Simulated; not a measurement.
# MgHF (built on the sites of a database entry of BaHI): phonon inputs changed, part 3 of 3

Wanted: the effect of changed and faulty phonon settings on MgHF (built on the sites of a database entry of BaHI).

DFT PBEsol, scalar-relativistic, plane waves, PAW.

So far, highest frequency on the path or at a solved wavevector (cm⁻¹): step 3 (response at finite wavevector) 1415.

The structure was built from a prototype and need not be the compound's stable phase.

## 5. Test: first element's mass doubled

The change under test: first element's mass doubled. Force constants stay, and frequencies scale with the masses. Against the base run the input also has a 2×2×2 q mesh and no typed dielectric and Born tensors.

Input file input.yaml:

```yaml
crystal:
  lattice:
    - [3.2471482844, 0.0, 0.0]
    - [0.0, 3.2471482844, 0.0]
    - [0.0, 0.0, 5.0382183931]
  atoms:
    - { symbol: Mg, position: [0.0, 0.5, 0.2243332709] }
    - { symbol: Mg, position: [0.5, 0.0, 0.7756667291] }
    - { symbol: H, position: [0.0, 0.0, 0.0] }
    - { symbol: H, position: [0.5, 0.5, 0.0] }
    - { symbol: F, position: [0.0, 0.5, 0.6168861077] }
    - { symbol: F, position: [0.5, 0.0, 0.3831138923] }
kpoints:
  mp_grid: { grid: [8, 8, 6] }
hamiltonian:
  xc: pbesol
scf:
  occupations: { method: fixed }
output:
  eigenvalues: true
phonons:
  method: dfpt
  qmesh: [2, 2, 2]
  temperatures: { t_max: 1000, t_step: 50 }
  qpath:
    path:
      - [[0.0, 0.0, 0.0], [0.0, 0.5, 0.0], [0.5, 0.5, 0.0], [0.0, 0.0, 0.0], [0.0, 0.0, 0.5], [0.0, 0.5, 0.5], [0.5, 0.5, 0.5], [0.0, 0.0, 0.5]]
      - [[0.0, 0.5, 0.0], [0.0, 0.5, 0.5]]
      - [[0.5, 0.5, 0.0], [0.5, 0.5, 0.5]]
    npoints: 10
  masses: [{ species: Mg, mass: 48.61 }]
```

Launch:

```sh
$ dft run input.yaml --threads 8 --pin off --max-ram 14336MiB --backend cpu --events-out ev --progress --plain --runs-dir out
```

Numbers of over 12 decimals in the logs are rounded to 6 here.

What it wrote:

```text
[...]
Crystal: 6 atoms, lattice volume = 53.123 Å³
Basis set: ecut = 420 eV, 1057 PW (Γ), exchange–correlation on 48×48×72 points (8 copies of the dense FFT grid, shifted against one another)
Bands: 24, of which v1, the nominal top of the filled ones, is band 18 counted from 1 (17 counted from 0)
Symmetry: 16 space group operations
k-points: 60 of 384
[...]
SCF iter   1: F=—  HF=-5460.705080 eV  |F-HF|=—  |Δ(HF+E_count)|=         —  Δρ=1.26e-2  dr2=4.57e-2  ethr=1.77e-3  ⟨swp⟩=4.9  Hψ=5745  notcnv=0  defer=234
[...]
SCF iter   8: F=-5460.690509 eV  HF=-5460.690509 eV  |F-HF|=2.73e-12  |Δ(HF+E_count)|=  1.01e-10  Δρ=1.00e-7  dr2=2.49e-12  ethr=1.00e-12  ⟨swp⟩=9.3  Hψ=9127  notcnv=0
SCF 1 converged in 8 iterations: F = -5460.690509 eV  dr2 = 2.49e-12
[...]
k-points: 130 of 384 (irreducible under 2 space group operations, time reversal used)
[...]
SCF iter   1: F=—  HF=-5460.690510 eV  |F-HF|=—  |Δ(HF+E_count)|=         —  Δρ=3.79e-7  dr2=2.87e-11  ethr=3.46e-8  ⟨swp⟩=3.5  Hψ=20964  notcnv=0  defer=517
eigensolver tolerance schedule: the retry pair's looser diagonalisation over-reported the residual by 433770.35 of it (diagonalisation noise at an unbounded share of the residual, at the tolerance the schedule requests for it); recorded, not acted on — ethr = c·dr2/N_el stays at c = 1.0e-1
[...]
SCF iter   2: F=—  HF=-5460.690509 eV  |F-HF|=—  |Δ(HF+E_count)|=   4.91e-7  Δρ=2.61e-7  dr2=1.66e-11  ethr=1.00e-12  ⟨swp⟩=9.4  Hψ=14929  notcnv=0
SCF iter   3: F=-5460.690509 eV  HF=-5460.690509 eV  |F-HF|=2.73e-12  |Δ(HF+E_count)|=  1.00e-11  Δρ=1.37e-7  dr2=4.36e-12  ethr=1.00e-12  ⟨swp⟩=1.0  Hψ=6552  notcnv=0
SCF 2 converged in 3 iterations: F = -5460.690509 eV  dr2 = 4.36e-12
[...]
SCF converged after 8 iterations
Free energy (F): -5460.690509 eV
[...]
Internal energy: -5460.690509 eV  (E = F + TS)
E sigma→0 (E₀):  -5460.690509 eV
Fermi energy:    7.287067 eV
[...]
--- Band table (eV; the first three rows and the last of 60) ---
  k-point 0: bands = [... 14 lower, 1.8331, 2.5411, 2.5411, 7.1969, 11.0421, 11.6901, 15.0137, 15.0137, ... 2 higher]
  k-point 1: bands = [... 14 lower, 2.0443, 2.5348, 2.5348, 7.2189, 9.8814, 12.9569, 14.9703, 14.9703, ... 2 higher]
  k-point 2: bands = [... 14 lower, 2.5201, 2.5219, 2.5219, 7.2640, 8.7603, 14.4323, 14.8880, 14.8880, ... 2 higher]
  k-point 59: bands = [... 14 lower, 1.6439, 1.6439, 4.5439, 4.5439, 10.6511, 10.6511, 14.7646, 14.7646, ... 2 higher]
[...]
ASR residual: 2.139e-4 → 0.000e0 eV/Å²; symmetrization residual: 9.049e-7 eV/Å²
  ASR residual per site (eV/Å²): 5.25e-5 5.25e-5 1.63e-5 1.63e-5 2.14e-4 2.14e-4
[...]
Unit cell's response to a homogeneous field, on a k mesh of 8×8×6: 2 representative field directions (Σ response iterations 16)
  ε∞ (high-frequency dielectric tensor):
        3.250351     0.000000     0.000000
        0.000000     3.250351     0.000000
        0.000000     0.000000     2.869672
  ε⁰ (static dielectric tensor): not given — the deck does not say what the cell's rigid motions are, and on a molecule in a box or a wire the rigid rotations would enter the sum over the modes at Γ. For a crystal or a slab, whose only rigid motions are the translations, set phonons.rigid_motions: translations.
  Born effective charges Z* (e; rows j = field, columns β = displacement):
    site 0:
         2.08265    0.00000    0.00000
        -0.00000    2.08265    0.00000
         0.00000    0.00000    2.05954
    site 1:
         2.08265    0.00000    0.00000
        -0.00000    2.08265    0.00000
         0.00000    0.00000    2.05954
    site 2:
        -0.88640    0.00000    0.00000
         0.00000   -0.88640    0.00000
         0.00000    0.00000   -0.60650
    site 3:
        -0.88640    0.00000    0.00000
         0.00000   -0.88640    0.00000
         0.00000    0.00000   -0.60650
    site 4:
        -1.19625    0.00000    0.00000
         0.00000   -1.19625    0.00000
         0.00000    0.00000   -1.45304
    site 5:
        -1.19625    0.00000    0.00000
         0.00000   -1.19625    0.00000
         0.00000    0.00000   -1.45304
  Z* charge neutrality: 3.737e-5 e pre-enforcement
  k-mesh period / interband length: 26.0 Å / 1.29 Å = 20.17 at k = (0.0000, 0.0000, -0.5000), direct gap 1.013 eV — 14 or more, which is no proof of convergence
  optical modes at Γ without the LO–TO term, one row a degenerate level:
      ω (cm⁻¹)  modes    IR ((D/Å)²/amu)
       -120.63      2            12.7653
         78.62      2             0.0000
        286.14      2             0.0000
        301.59      1             0.0000
        337.03      1            10.9943
        401.81      1             0.0000
        865.30      1             0.0000
        907.21      2            74.3515
       1223.02      1            14.9981
       1346.81      2             0.0000
  optical modes at Γ + LO–TO along q̂ = [1.0000, 0.0000, 0.0000]:
      ω (cm⁻¹)  modes    IR ((D/Å)²/amu)
       -120.63      1             6.3826
         78.62      2             0.0000
        187.76      1             2.4894
        286.14      2             0.0000
        301.59      1             0.0000
        337.03      1            10.9943
        401.81      1             0.0000
        865.30      1             0.0000
        907.21      1            37.1758
[...]
optical modes at Γ + LO–TO along q̂ = [0.0000, 1.0000, 0.0000]:
      ω (cm⁻¹)  modes    IR ((D/Å)²/amu)
[...]
1223.02      1            14.9981
       1346.81      2             0.0000
  optical modes at Γ + LO–TO along q̂ = [0.0000, 0.0000, 1.0000]:
      ω (cm⁻¹)  modes    IR ((D/Å)²/amu)
       -120.63      2            12.7653
         78.62      2             0.0000
        286.14      2             0.0000
        301.59      1             0.0000
        401.81      1             0.0000
        495.29      1             7.9414
        865.30      1             0.0000
        907.21      2            74.3515
       1314.42      1            18.0509
       1346.81      2             0.0000
--- Phonons (arbitrary-q DFPT): 6 irreducible q on the 2×2×2 mesh ---
[...]
interpolated dispersion: 94 rows × 18 modes
[...]
```

It took 23 s on 8 threads of AMD EPYC 9R45, shared host; peak memory 0.91 GiB.

Numbers from this step:

| Property | Result |
| --- | --- |
| sum-rule residual before enforcement | 2.14e-4 eV/Å² |
| miss of the charge sum rule | 3.74e-5 e |
| lowest frequency on the path | -210.9 cm⁻¹ |
| highest frequency on the path or at a solved wavevector | 1418 cm⁻¹ |
| highest optical mode at the zone centre (no LO-TO term) | 1347 cm⁻¹ |
| lowest optical zone-centre mode | -120.6 cm⁻¹ |
| mean high-frequency dielectric constant | 3.123 |
| top of the zone-centre spectrum with the field | 1347 cm⁻¹ |
| lowest mode on the q mesh (acoustic modes at Γ apart) | -210.9 cm⁻¹ |

Frequencies (cm⁻¹) solved at each irreducible wavevector; negative means imaginary. Frequencies by wavevector, by row:

| q in reciprocal lattice units | star | mode 1 | mode 2 | mode 3 | mode 4 | mode 16 | mode 17 | mode 18 |
| --- | --- | --- | --- | --- | --- | --- | --- | --- |
| 0 0 0 | 1 | -120.6 | -120.6 | 0 | 0 | 1223 | 1347 | 1347 |
| 0 0 -0.5 | 1 | -123.1 | -123.1 | -56.1 | -56.1 | 1315 | 1347 | 1347 |
| 0 -0.5 0 | 2 | 58.9 | 58.9 | 83.9 | 83.9 | 1199 | 1262 | 1262 |
| 0 -0.5 -0.5 | 2 | -51.7 | -51.7 | 62.9 | 62.9 | 1199 | 1256 | 1256 |
| -0.5 -0.5 0 | 1 | -210.9 | -210.9 | 157 | 157 | 1096 | 1414 | 1414 |
| -0.5 -0.5 -0.5 | 1 | -148 | -148 | 94.3 | 94.3 | 1096 | 1411 | 1411 |

With first element's mass doubled the lowest optical mode at Γ goes from -136.2 to -120.6 cm⁻¹ and the highest from 1348.0 to 1346.8 cm⁻¹.

## 6. What came out

```
highest optical mode at the zone centre (no LO-TO term), base                          : 1348 cm⁻¹
lowest optical zone-centre mode, base                                                  : -136 cm⁻¹
highest optical mode at the zone centre (no LO-TO term), a typed displacement of 0.3 Å : 1348 cm⁻¹
lowest optical zone-centre mode, a typed displacement of 0.3 Å                         : -136 cm⁻¹
highest optical mode at the zone centre (no LO-TO term), first element's mass doubled  : 1347 cm⁻¹
lowest optical zone-centre mode, first element's mass doubled                          : -121 cm⁻¹
```

What this shows: With finite displacements and a typed displacement of 0.3 Å in place of linear response, the modes at Γ move by up to 0.3 cm⁻¹. The program judged the typed step too long and went on with 0.01875 Å, as its log says. With first element's mass doubled the lowest optical mode at Γ goes from -136.2 to -120.6 cm⁻¹ and the highest from 1348.0 to 1346.8 cm⁻¹. The base run itself has imaginary modes: it ran to its end, but the structure is not a minimum. The program warns that the interpolation holds no quadrupole term, so branches close to Γ can be off in this crystal. The starting cell was built on a prototype and not taken from a measurement, so the phase need not exist. These are harmonic frequencies at zero temperature: anharmonic shifts, linewidths and thermal expansion are left out.

[Logs are printed without paths, hosts, clocks, repeated set-up lines and the standing remarks that a program may print on its own settings, such as how far it seeks lower states.]

[Hosts, paths, dates, database ids (printed as entryN), source tags and the programs' standing remarks are cut or masked in the printed files.]
